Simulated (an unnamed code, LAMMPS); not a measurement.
# Hybrid functionals on liquid Na2CO3 at 1140 K (108 atoms), part 2 of 3

Wanted: a ladder of functionals for liquid Na2CO3 at 1140 K (108 atoms) at one geometry.

unnamed code; Kohn-Sham DFT, PBE, PAW (set soft_2), plane waves.

The cell: 18 C, 54 O and 36 Na. The starting topology of bonds comes from the classical model. Only the Γ point is sampled, in a cell whose shortest periodic width is 12 Å.

So far. Step 3 (Plane-wave single point): The r.m.s. force component of 2.8 eV/Å and the pressure of 6.3 GPa set the scale for the differences below.

## Step 4: Functional HSE06

HSE06 mixes in a quarter of exact exchange at short range, which counters self-interaction, at a higher cost.

This step: Kohn-Sham DFT, HSE06, PAW (set soft_2), plane waves (unnamed code).

Contents of input.yaml:

```yaml
crystal:
  lattice:
    - [11.71575, 0.0, 0.0]
    - [0.0, 11.71575, 0.0]
    - [0.0, 0.0, 11.71575]
  atoms:
    [... the 108 atom lines of step 3 ...]
kpoints:
  mp_grid: { grid: [1, 1, 1] }
hamiltonian:
  xc: hse06
scf:
  occupations: { method: fixed }
output:
  forces: true
  stress: true
  populations: true
  dos:
    method: { smearing: { sigma: 0.08 } }
    de: 0.1
    projected: { site_lists: { C: [C], Na: [Na], O: [O] } }
  eigenvalues: true
```

Started as:

```sh
> dft run input.yaml --threads 6 --pin off --max-ram 102400MiB --backend cuda --events-out ev --progress --plain --runs-dir out
```

Output:

```text
Warning: output.stress: scf.convergence.dr2_threshold = 1e-7 eV (the SCF's general default) is looser than the 1.6e-9 eV advised for a printed stress (1e-10 eV for each atom of the cell: 108, of which 16 are counted). What an SCF threshold leaves in a stress goes as its square root, and in the free energy as the threshold itself, and one threshold admits the most on a small cell: [...]
Warning: output.stress: scf.exx.energy_threshold = 1e-6 eV is looser than the 1.6e-7 eV advised for a stress under a hybrid functional (1e-8 eV for each atom of the cell: 108, of which 16 are counted). Every SCF of the exchange loop can meet its threshold on dr2 while the loop round them stops early: [...]
exact exchange: scf.exx.singularity resolves to wigner_seitz, which cuts the screened interaction at the faces of the exchange supercell's Wigner-Seitz cell, so that each pair interacts once, at the shortest of its separations (the periodic images that this leaves out come, [...]
[...]
davidson cushion auto → on  (no smearing: the cushion is to keep the highest requested band from converging to the state above it; pin scf.eigensolver.cushion to override)
[...]
GPU FFT provider: cuFFT
GPU libraries: cuBLAS 13.8.2, cuFFT 12.4.0, cuSOLVER 12.3.4
Crystal: 108 atoms, lattice volume = 1608.090 Å³
Basis set: ecut = 420 eV, 31439 PW (Γ), exchange–correlation on 160×160×160 points (8 copies of the dense FFT grid, shifted against one another)
Bands: 468, of which v1, the nominal top of the filled ones, is band 360 counted from 1 (359 counted from 0)
Symmetry: 1 space group operations
[...]
k-points: 1
[...]
GPU buffer pool allocated for 512000 grid points (all kernels)
[...]
SCF iter   1: F=—  HF=-88689.545101 eV  |F-HF|=—  |Δ(HF+E_count)|=         —  Δρ=3.00e-3  dr2=3.13e-1  ethr=1.77e-3  ⟨swp⟩=10.0  Hψ=2718  notcnv=0  reapply=1
[...]
SCF iter   5: F=—  HF=-88689.512802 eV  |F-HF|=—  |Δ(HF+E_count)|=   6.93e-4  Δρ=1.69e-4  dr2=3.28e-4  ethr=4.52e-8  ⟨swp⟩=3.0  Hψ=2241  notcnv=0
SCF iter   6: F=-88689.513199 eV  HF=-88689.513160 eV  |F-HF|=3.85e-5  |Δ(HF+E_count)|=   3.59e-4  Δρ=7.04e-5  dr2=5.49e-5  ethr=4.52e-8  ⟨swp⟩=4.0  Hψ=1369  notcnv=0
SCF 1 stopped early in 6 iterations: F = -88689.513199 eV  dr2 = 5.49e-5
[...]
GPU FFT provider: cuFFT
GPU libraries: cuBLAS 13.8.2, cuFFT 12.4.0, cuSOLVER 12.3.4
[...]
GPU buffer pool allocated for 512000 grid points (all kernels)
[...]
Exchange kernel: α = 0.2500, screened, ω = 0.2079 Å⁻¹, Wigner–Seitz truncation, v(0) = 971.4199 eV·Å³, q-mesh 1×1×1, nearest image of the exchange supercell L = 11.72 Å, pair-density grid 60×60×60, without the augmentation charges, whose exchange is taken in its separable form (sized by the pseudopotential files, [...]
Frozen-core exchange: fock
SCF iter   1: F=—  HF=-88684.307412 eV  |F-HF|=—  |Δ(HF+E_count)|=         —  Δρ=9.03e-3  dr2=1.06e0  ethr=7.63e-8  ⟨swp⟩=11.0  Hψ=3552  notcnv=0  reapply=1
[...]
SCF iter   6: F=—  HF=-88684.126479 eV  |F-HF|=—  |Δ(HF+E_count)|=   8.35e-4  Δρ=3.51e-4  dr2=2.17e-3  ethr=7.63e-8  ⟨swp⟩=5.0  Hψ=1640  notcnv=0
SCF iter   7: F=-88684.125925 eV  HF=-88684.125965 eV  |F-HF|=4.09e-5  |Δ(HF+E_count)|=   5.13e-4  Δρ=6.06e-5  dr2=5.43e-5  ethr=7.63e-8  ⟨swp⟩=4.0  Hψ=1296  notcnv=0
SCF 2 stopped early in 7 iterations: F = -88684.125925 eV  dr2 = 5.43e-5
  Residual-converged pass: ⟨swp⟩=4.0  Hψ=1406  notcnv=0  max |occ|·‖R‖ = 3.7e-6 eV (tolerance 6.7e-6 eV)  dr2=5.39e-5  dr2_onsite=2.11e-6  max |Δocc| = 0.0e0
hybrid outer 1: dexx = +2.390e-1 eV, tail = 4.20e-4 eV
GPU FFT provider: cuFFT
GPU libraries: cuBLAS 13.8.2, cuFFT 12.4.0, cuSOLVER 12.3.4
GPU buffer pool allocated for 512000 grid points (all kernels)
[...]
Frozen-core exchange: fock
SCF iter   1: F=—  HF=-88684.122719 eV  |F-HF|=—  |Δ(HF+E_count)|=         —  Δρ=6.08e-5  dr2=3.03e-5  ethr=2.92e-7  ⟨swp⟩=6.0  Hψ=1185  notcnv=0
[...]
SCF iter   5: F=—  HF=-88684.122717 eV  |F-HF|=—  |Δ(HF+E_count)|=   1.31e-7  Δρ=2.68e-6  dr2=7.89e-8  ethr=7.44e-12  ⟨swp⟩=10.0  Hψ=1573  notcnv=0  reapply=1
SCF iter   6: F=-88684.122717 eV  HF=-88684.122717 eV  |F-HF|=4.82e-9  |Δ(HF+E_count)|=   1.68e-8  Δρ=6.45e-7  dr2=5.92e-9  ethr=7.44e-12  ⟨swp⟩=4.0  Hψ=1178  notcnv=0
SCF 3 converged in 6 iterations: F = -88684.122717 eV  dr2 = 5.92e-9
[...]
hybrid outer 2: dexx = +9.395e-6 eV, tail = 7.22e-8 eV, Δε = 2.42e-3 eV (about 3.54e-5 eV left of the loop's levels), ΔF = 1.25e-2 eV/Å (tail 8.06e-4)
hybrid SCF converged: 2 outer / 13 inner (+6 warm-up), last move |dexx| = 9.40e-6 eV, tail = 7.22e-8 eV
Stability not checked: this state was not tested for a lower state beside it, because the functional holds exact exchange (a hybrid, or Hartree-Fock), whose exchange loop this test does not read (fock_operator; see scf.lower_state_search)
Free energy (F): -88684.122717 eV
Frozen-core exchange: fock
[...]
Internal energy: -88684.122717 eV  (E = F + TS)
E sigma→0 (E₀):  -88684.122717 eV
Fermi energy:    1.935220 eV
[...]
Σ components = -88684.122717   (vs F -88684.122717, Δ=0.00e0)
--- Forces (eV/Å), atoms counted from 1 ---
  atom   1  C     12.70857091     1.09060894    -4.62966063
  atom   2  O     -2.77269969    -2.33980555     0.77757309
  atom   3  O     -7.70239562     0.79926924     1.69131087
  atom   4  O     -2.07737320     0.21403702     2.34642216
[...]
atom 108  Na     0.45079742     0.05151757    -0.40527891
  max |Σ_I F_I| component: 4.21e-4 eV/Å
--- Stress (GPa, compression-positive) ---
        3.625841       1.295109       0.257816
        1.295110       2.205110      -2.148357
        0.257816      -2.148357       4.148833
  P = ⅓ Tr σ = 3.3266 GPa (33.266 kbar)
--- Band table (eV) ---
[...]
--- Löwdin populations: 108 sites ---
  site symbol       q [e]
     0      C      3.2869
     1      O      6.7532
     2      O      6.5769
[...]
107     Na      8.1857
  spilling = 0.007039 (of n_electrons = 720.000000)
```

It took 47 s on 1 × NVIDIA H100 80GB HBM3 with 6 threads of AMD EPYC 7R13 (Zen 3), shared host; peak memory 4.4 GiB; 3.1 min of CPU time.

That memory is the host's; the program planned up to 5.3 GiB on the GPU.

The program notes that the exchange threshold is loose for the stress and the SCF threshold is loose for the stress.

Forces differ from the reference by 423 meV/Å r.m.s., 15 % of their size; the pressure by -3.0 GPa and the gap by +1.6 eV.

The run gave:

| Property | Result |
| --- | --- |
| free energy | -88684.1227 eV |
| free energy per atom | -821.1493 eV/atom |
| SCF cycles | 19 |
| pressure | 3.327 GPa |
| r.m.s. force component | 2.711 eV/Å |
| longest force | 15.98 eV/Å |
| Fermi energy | 1.935 eV |
| gap (highest filled to lowest empty level) | 2.956 eV |
| spilling of the projection | 0.007039 |

Length of the force by element and coordination:

| element | coordination | atoms | mean length of the force (eV/Å) | spread | least | most |
| --- | --- | --- | --- | --- | --- | --- |
| C | all | 18 | 5.44 | 2.99 | 0.830 | 13.6 |
| Na | all | 36 | 0.692 | 0.297 | 0.161 | 1.72 |
| Na | 4 | 4 | 0.675 | 0.111 | 0.566 | 0.840 |
| Na | 5 | 12 | 0.569 | 0.241 | 0.161 | 1.18 |
| Na | 6 | 16 | 0.783 | 0.313 | 0.174 | 1.72 |
| Na | 7 | 4 | 0.713 | 0.367 | 0.224 | 1.23 |
| O | all | 54 | 4.50 | 3.26 | 0.595 | 16.0 |
| O | 3 | 2 | 2.30 | 0.613 | 1.68 | 2.91 |
| O | 4 | 19 | 5.04 | 3.80 | 1.25 | 16.0 |
| O | 5 | 26 | 4.26 | 2.62 | 0.922 | 10.2 |
| O | 6 | 7 | 4.54 | 3.86 | 0.595 | 12.8 |

Löwdin charges by element and coordination (they lack the spilled electrons, 0.047 e an atom on average):

| element | coordination | atoms | mean charge (e) | spread | least | most |
| --- | --- | --- | --- | --- | --- | --- |
| C | all | 18 | 0.701 | 0.0235 | 0.653 | 0.739 |
| Na | all | 36 | 0.809 | 0.0177 | 0.782 | 0.852 |
| Na | 4 | 4 | 0.822 | 0.0108 | 0.811 | 0.840 |
| Na | 5 | 12 | 0.809 | 0.0161 | 0.794 | 0.852 |
| Na | 6 | 16 | 0.806 | 0.0193 | 0.782 | 0.852 |
| Na | 7 | 4 | 0.809 | 0.0154 | 0.795 | 0.835 |
| O | all | 54 | -0.679 | 0.0421 | -0.754 | -0.567 |
| O | 3 | 2 | -0.679 | 0.0448 | -0.724 | -0.634 |
| O | 4 | 19 | -0.675 | 0.0502 | -0.744 | -0.567 |
| O | 5 | 26 | -0.684 | 0.0381 | -0.754 | -0.614 |
| O | 6 | 7 | -0.670 | 0.0255 | -0.705 | -0.634 |

States in the cell by windows of 1 eV, zero at the Fermi level; the larger projections on atomic orbitals stand beside the total:

| from (eV) | to (eV) | total | O p | Na s | C p | O s |
| --- | --- | --- | --- | --- | --- | --- |
| -18 | -11 | 0.0 | 0.0 | 0.0 | 0.0 | 0.0 |
| -11 | -10 | 2.1 | 1.2 | 0.1 | 0.0 | 0.6 |
| -10 | -9 | 13.4 | 7.7 | 0.5 | 0.1 | 3.5 |
| -9 | -8 | 30.1 | 18.0 | 0.9 | 2.7 | 6.5 |
| -8 | -7 | 60.4 | 39.1 | 0.8 | 12.9 | 6.5 |
| -7 | -6 | 37.8 | 24.6 | 0.3 | 8.1 | 4.2 |
| -6 | -5 | 0.2 | 0.1 | 0.0 | 0.1 | 0.0 |
| -5 | -4 | 5.3 | 5.0 | 0.2 | 0.0 | 0.0 |
| -4 | -3 | 48.9 | 46.6 | 1.3 | 0.1 | 0.1 |
| -3 | -2 | 64.8 | 62.5 | 1.0 | 0.2 | 0.1 |
| -2 | -1 | 35.2 | 34.4 | 0.3 | 0.1 | 0.1 |
| -1 | 0 | 25.3 | 24.9 | 0.1 | 0.0 | 0.0 |
| 0 | 1 | 0.4 | 0.4 | 0.0 | 0.0 | 0.0 |
| 1 | 2 | 0.0 | 0.0 | 0.0 | 0.0 | 0.0 |
| 2 | 3 | 1.9 | 0.1 | 1.4 | 0.0 | 0.2 |
| 3 | 4 | 2.3 | 0.2 | 1.6 | 0.1 | 0.2 |
| 4 | 5 | 15.0 | 1.8 | 8.7 | 1.7 | 1.0 |

The curve was stored every 0.100 eV, coarse against its broadening of 0.08 eV, so these counts are rough.

With fixed occupations the program's Fermi level is the highest filled level; weight inside the gap is the broadening of levels at its edges.

Between -26 and -18 eV lie 280 more states.

The stored curve holds about 604 of the 720 electrons; the rest, give or take the few that broadening carries across the Fermi level, lie in deeper levels below its range.

The levels nearest the highest filled one (over half full), pooled over k-points and spins:

| level less the highest filled one (eV) | occupation |
| --- | --- |
| -0.419 | 2 |
| -0.401 | 2 |
| -0.232 | 2 |
| -0.21 | 2 |
| -0.156 | 2 |
| 0 | 2 |
| 2.96 | 0 |
| 3.83 | 0 |
| 4.11 | 0 |
| 4.33 | 0 |
| 4.47 | 0 |
| 4.56 | 0 |

## Step 5: Functional r2SCAN (500 eV)

The meta-GGA r2SCAN uses the kinetic energy density as well as the density and its gradient. Besides, the cutoff goes from 420 to 500 eV.

This step: Kohn-Sham DFT, r2SCAN, PAW (set soft_2), plane waves (unnamed code).

Changes to input.yaml since step 4:

```diff
@@ -10,3 +10,3 @@
 hamiltonian:
-  xc: hse06
+  xc: r2scan
 scf:
```

Output:

```text
[...]
GPU FFT provider: cuFFT
GPU libraries: cuBLAS 13.8.2, cuFFT 12.4.0, cuSOLVER 12.3.4
Crystal: 108 atoms, lattice volume = 1608.090 Å³
Basis set: ecut = 500 eV, 40747 PW (Γ), exchange–correlation on 360×360×360 points (64 copies of the dense FFT grid, shifted against one another)
Bands: 468, of which v1, the nominal top of the filled ones, is band 360 counted from 1 (359 counted from 0)
Symmetry: 1 space group operations
[...]
k-points: 1
[...]
GPU buffer pool allocated for 729000 grid points (all kernels)
[...]
SCF iter   1: F=—  HF=-88847.353620 eV  |F-HF|=—  |Δ(HF+E_count)|=         —  Δρ=1.03e-2  dr2=1.52e0  dr2_τ=1.10e1  ethr=1.77e-3  ⟨swp⟩=5.0  Hψ=1587  notcnv=0  defer=106
[...]
SCF iter  10: F=—  HF=-88848.700327 eV  |F-HF|=—  |Δ(HF+E_count)|=   4.66e-7  Δρ=3.52e-6  dr2=1.86e-7  dr2_τ=2.67e-8  ethr=8.63e-11  ⟨swp⟩=2.0  Hψ=689  notcnv=0  defer=102
SCF iter  11: F=-88848.700327 eV  HF=-88848.700327 eV  |F-HF|=1.59e-8  |Δ(HF+E_count)|=   1.04e-7  Δρ=7.36e-7  dr2=1.07e-8  dr2_τ=1.20e-9  ethr=1.39e-11  ⟨swp⟩=15.0  Hψ=2799  notcnv=0
SCF 1 converged in 11 iterations: F = -88848.700327 eV  dr2 = 1.07e-8
[...]
SCF converged after 11 iterations
Free energy (F): -88848.700327 eV
[...]
Internal energy: -88848.700327 eV  (E = F + TS)
E sigma→0 (E₀):  -88848.700327 eV
Fermi energy:    2.812326 eV
[...]
Σ components = -88848.700327   (vs F -88848.700327, Δ=0.00e0)
--- Forces (eV/Å), atoms counted from 1 ---
  atom   1  C     12.47157578     0.92058560    -4.35599534
  atom   2  O     -2.56057262    -2.63139282     0.44333102
  atom   3  O     -8.06999646     0.94288569     1.64456892
  atom   4  O     -1.64063319     0.56760723     2.43530027
[...]
atom 108  Na     0.45181174     0.04545120    -0.41605891
  max |Σ_I F_I| component: 1.45e-4 eV/Å
--- Stress (GPa, compression-positive) ---
        4.004593       1.396582       0.067105
        1.396582       2.400703      -2.077958
        0.067105      -2.077958       4.655858
  P = ⅓ Tr σ = 3.6871 GPa (36.871 kbar)
--- Band table (eV) ---
[...]
--- Löwdin populations: 108 sites ---
  site symbol       q [e]
     0      C      3.2973
     1      O      6.7457
     2      O      6.5727
[...]
107     Na      8.1920
  spilling = 0.006965 (of n_electrons = 720.000000)
```

Elapsed: 4.4 s, on 1 × NVIDIA H100 80GB HBM3 with 6 threads; peak memory 1.5 GiB; 7.4 s of CPU time.

That memory is the host's; the program planned up to 5.5 GiB on the GPU.

Forces differ from the reference by 225 meV/Å r.m.s., 7.9 % of their size; the pressure by -2.6 GPa and the gap by +0.54 eV.

## Step 6: Functional LDA

LDA has no gradient correction and tends to overbind.

This step: Kohn-Sham DFT, LDA, PAW (set soft_2), plane waves (unnamed code).

Changes to input.yaml since step 5:

```diff
@@ -10,3 +10,3 @@
 hamiltonian:
-  xc: r2scan
+  xc: lda
 scf:
```

Output:

```text
[...]
GPU FFT provider: cuFFT
GPU libraries: cuBLAS 13.8.2, cuFFT 12.4.0, cuSOLVER 12.3.4
Crystal: 108 atoms, lattice volume = 1608.090 Å³
Basis set: ecut = 420 eV, 31439 PW (Γ)
Bands: 468, of which v1, the nominal top of the filled ones, is band 360 counted from 1 (359 counted from 0)
Symmetry: 1 space group operations
[...]
k-points: 1
[...]
GPU buffer pool allocated for 512000 grid points (all kernels)
[...]
SCF iter   1: F=—  HF=-87173.713177 eV  |F-HF|=—  |Δ(HF+E_count)|=         —  Δρ=1.09e-2  dr2=1.66e0  ethr=1.77e-3  ⟨swp⟩=5.0  Hψ=1581  notcnv=0  defer=106
[...]
SCF iter  10: F=—  HF=-87173.095929 eV  |F-HF|=—  |Δ(HF+E_count)|=   5.07e-7  Δρ=5.26e-6  dr2=4.18e-7  ethr=1.64e-10  ⟨swp⟩=2.0  Hψ=686  notcnv=0  defer=102
SCF iter  11: F=-87173.095929 eV  HF=-87173.095929 eV  |F-HF|=9.59e-9  |Δ(HF+E_count)|=   6.99e-8  Δρ=1.34e-6  dr2=3.37e-8  ethr=1.39e-11  ⟨swp⟩=12.0  Hψ=3068  notcnv=0
SCF 1 converged in 11 iterations: F = -87173.095929 eV  dr2 = 3.37e-8
[...]
SCF converged after 11 iterations
Free energy (F): -87173.095929 eV
[...]
Internal energy: -87173.095929 eV  (E = F + TS)
E sigma→0 (E₀):  -87173.095929 eV
Fermi energy:    2.841734 eV
[...]
Σ components = -87173.095929   (vs F -87173.095929, Δ=0.00e0)
--- Forces (eV/Å), atoms counted from 1 ---
  atom   1  C     12.20376334     0.85298193    -4.22206425
  atom   2  O     -2.39855689    -2.38881725     0.54133334
  atom   3  O     -7.89942472     0.97042820     1.47763758
  atom   4  O     -1.61345757     0.38754295     2.19776713
[...]
atom 108  Na     0.43109556     0.04838625    -0.38156511
  max |Σ_I F_I| component: 6.46e-5 eV/Å
--- Stress (GPa, compression-positive) ---
        1.888738       1.330977       0.057312
        1.330977       0.373285      -2.054890
        0.057312      -2.054890       2.435779
  P = ⅓ Tr σ = 1.5659 GPa (15.659 kbar)
--- Band table (eV) ---
[...]
--- Löwdin populations: 108 sites ---
  site symbol       q [e]
     0      C      3.3558
     1      O      6.7010
     2      O      6.5318
[...]
107     Na      8.2189
  spilling = 0.007293 (of n_electrons = 720.000000)
```

The job ended after 3.4 s (1 × NVIDIA H100 80GB HBM3 with 6 threads; peak memory 1.1 GiB; 4.5 s of CPU time).

That memory is the host's; the program planned up to 4.7 GiB on the GPU.

Forces differ from the reference by 324 meV/Å r.m.s., 11 % of their size; the pressure by -4.8 GPa and the gap by -0.15 eV.

## Step 7: Functional PBE0

PBE0 mixes in a quarter of exact exchange at all ranges.

This step: Kohn-Sham DFT, PBE0, PAW (set soft_2), plane waves (unnamed code).

Changes to input.yaml since step 6:

```diff
@@ -10,3 +10,3 @@
 hamiltonian:
-  xc: lda
+  xc: pbe0
 scf:
```

Output:

```text
[...]
GPU FFT provider: cuFFT
GPU libraries: cuBLAS 13.8.2, cuFFT 12.4.0, cuSOLVER 12.3.4
Crystal: 108 atoms, lattice volume = 1608.090 Å³
Basis set: ecut = 420 eV, 31439 PW (Γ), exchange–correlation on 160×160×160 points (8 copies of the dense FFT grid, shifted against one another)
Bands: 468, of which v1, the nominal top of the filled ones, is band 360 counted from 1 (359 counted from 0)
Symmetry: 1 space group operations
[...]
k-points: 1
[...]
GPU buffer pool allocated for 512000 grid points (all kernels)
[...]
SCF iter   1: F=—  HF=-88689.513542 eV  |F-HF|=—  |Δ(HF+E_count)|=         —  Δρ=3.00e-3  dr2=3.13e-1  ethr=1.77e-3  ⟨swp⟩=10.0  Hψ=2718  notcnv=0  reapply=1
[...]
SCF iter   5: F=—  HF=-88689.481168 eV  |F-HF|=—  |Δ(HF+E_count)|=   6.90e-4  Δρ=1.68e-4  dr2=3.28e-4  ethr=4.51e-8  ⟨swp⟩=3.0  Hψ=2241  notcnv=0
SCF iter   6: F=-88689.481565 eV  HF=-88689.481526 eV  |F-HF|=3.86e-5  |Δ(HF+E_count)|=   3.59e-4  Δρ=7.04e-5  dr2=5.49e-5  ethr=4.51e-8  ⟨swp⟩=4.0  Hψ=1370  notcnv=0
SCF 1 stopped early in 6 iterations: F = -88689.481565 eV  dr2 = 5.49e-5
[...]
GPU FFT provider: cuFFT
GPU libraries: cuBLAS 13.8.2, cuFFT 12.4.0, cuSOLVER 12.3.4
[...]
GPU buffer pool allocated for 512000 grid points (all kernels)
[...]
Exchange kernel: α = 0.2500, full range, Wigner–Seitz truncation, v(0) = 4704.1706 eV·Å³, q-mesh 1×1×1, nearest image of the exchange supercell L = 11.72 Å, pair-density grid 60×60×60, without the augmentation charges, whose exchange is taken in its separable form (sized by the pseudopotential files, [...]
Frozen-core exchange: fock
SCF iter   1: F=—  HF=-88694.864921 eV  |F-HF|=—  |Δ(HF+E_count)|=         —  Δρ=8.68e-3  dr2=9.70e-1  ethr=7.63e-8  ⟨swp⟩=11.0  Hψ=3547  notcnv=0  reapply=1
[...]
SCF iter   6: F=—  HF=-88694.785395 eV  |F-HF|=—  |Δ(HF+E_count)|=   1.05e-3  Δρ=2.68e-4  dr2=1.46e-3  ethr=7.63e-8  ⟨swp⟩=5.0  Hψ=1641  notcnv=0
SCF iter   7: F=-88694.785072 eV  HF=-88694.785085 eV  |F-HF|=1.27e-5  |Δ(HF+E_count)|=   3.10e-4  Δρ=4.46e-5  dr2=4.79e-5  ethr=7.63e-8  ⟨swp⟩=4.0  Hψ=1259  notcnv=0
SCF 2 stopped early in 7 iterations: F = -88694.785072 eV  dr2 = 4.79e-5
[...]
hybrid outer 1: dexx = +3.167e-1 eV, tail = 4.39e-4 eV
GPU FFT provider: cuFFT
GPU libraries: cuBLAS 13.8.2, cuFFT 12.4.0, cuSOLVER 12.3.4
GPU buffer pool allocated for 512000 grid points (all kernels)
[...]
Frozen-core exchange: fock
SCF iter   1: F=—  HF=-88694.782502 eV  |F-HF|=—  |Δ(HF+E_count)|=         —  Δρ=7.36e-5  dr2=5.52e-5  ethr=3.05e-7  ⟨swp⟩=6.0  Hψ=1196  notcnv=0
[...]
SCF iter   5: F=—  HF=-88694.782498 eV  |F-HF|=—  |Δ(HF+E_count)|=   3.36e-7  Δρ=2.95e-6  dr2=8.42e-8  ethr=7.10e-12 (applied; sched 6.51e-12)  ⟨swp⟩=10.0  Hψ=1650  notcnv=0  reapply=1
SCF iter   6: F=-88694.782498 eV  HF=-88694.782498 eV  |F-HF|=6.65e-9  |Δ(HF+E_count)|=   2.06e-8  Δρ=7.57e-7  dr2=1.04e-8  ethr=6.96e-12 (applied; sched 6.51e-12)  ⟨swp⟩=4.0  Hψ=1256  notcnv=0
SCF 3 converged in 6 iterations: F = -88694.782498 eV  dr2 = 1.04e-8
[...]
GPU FFT provider: cuFFT
GPU libraries: cuBLAS 13.8.2, cuFFT 12.4.0, cuSOLVER 12.3.4
GPU buffer pool allocated for 512000 grid points (all kernels)
[...]
Frozen-core exchange: fock
SCF iter   1: F=—  HF=-88694.782498 eV  |F-HF|=—  |Δ(HF+E_count)|=         —  Δρ=1.42e-6  dr2=1.51e-8  ethr=7.20e-11  ⟨swp⟩=10.0  Hψ=1775  notcnv=0  reapply=1
[...]
SCF iter   2: F=-88694.782498 eV  HF=-88694.782498 eV  |F-HF|=1.19e-9  |Δ(HF+E_count)|=   3.26e-9  Δρ=5.40e-7  dr2=2.60e-9  ethr=7.00e-12 (applied; sched 1.74e-12)  ⟨swp⟩=3.0  Hψ=1038  notcnv=0
SCF 4 converged in 2 iterations: F = -88694.782498 eV  dr2 = 2.60e-9
[...]
Free energy (F): -88694.782498 eV
Frozen-core exchange: fock
[...]
Internal energy: -88694.782498 eV  (E = F + TS)
E sigma→0 (E₀):  -88694.782498 eV
Fermi energy:    1.523763 eV
[...]
Σ components = -88694.782498   (vs F -88694.782498, Δ=0.00e0)
--- Forces (eV/Å), atoms counted from 1 ---
  atom   1  C     12.70387315     1.09470754    -4.63366644
  atom   2  O     -2.77275296    -2.34123828     0.77786191
  atom   3  O     -7.69438031     0.79639827     1.69101876
  atom   4  O     -2.07351655     0.21518708     2.34704689
[...]
atom 108  Na     0.45079485     0.05129458    -0.40544251
  max |Σ_I F_I| component: 6.81e-4 eV/Å
--- Stress (GPa, compression-positive) ---
        3.589802       1.294022       0.258519
        1.294024       2.170410      -2.147787
        0.258518      -2.147787       4.110916
  P = ⅓ Tr σ = 3.2904 GPa (32.904 kbar)
--- Band table (eV) ---
[...]
--- Löwdin populations: 108 sites ---
  site symbol       q [e]
     0      C      3.2863
     1      O      6.7533
     2      O      6.5769
[...]
107     Na      8.1856
  spilling = 0.007045 (of n_electrons = 720.000000)
```

It took 41 s on 1 × NVIDIA H100 80GB HBM3 with 6 threads; peak memory 4.4 GiB; 2.8 min of CPU time.

That memory is the host's; the program planned up to 5.3 GiB on the GPU.

Forces differ from the reference by 425 meV/Å r.m.s., 15 % of their size; the pressure by -3.0 GPa and the gap by +2.4 eV.

[end of part 2 of 3]

[Logs are printed without paths, hosts, clocks, repeated set-up lines and the standing remarks that a program may print on its own settings, such as how far it seeks lower states.]

[Hosts, paths, dates, database ids (printed as entryN), source tags and the programs' standing remarks are cut or masked in the printed files.]
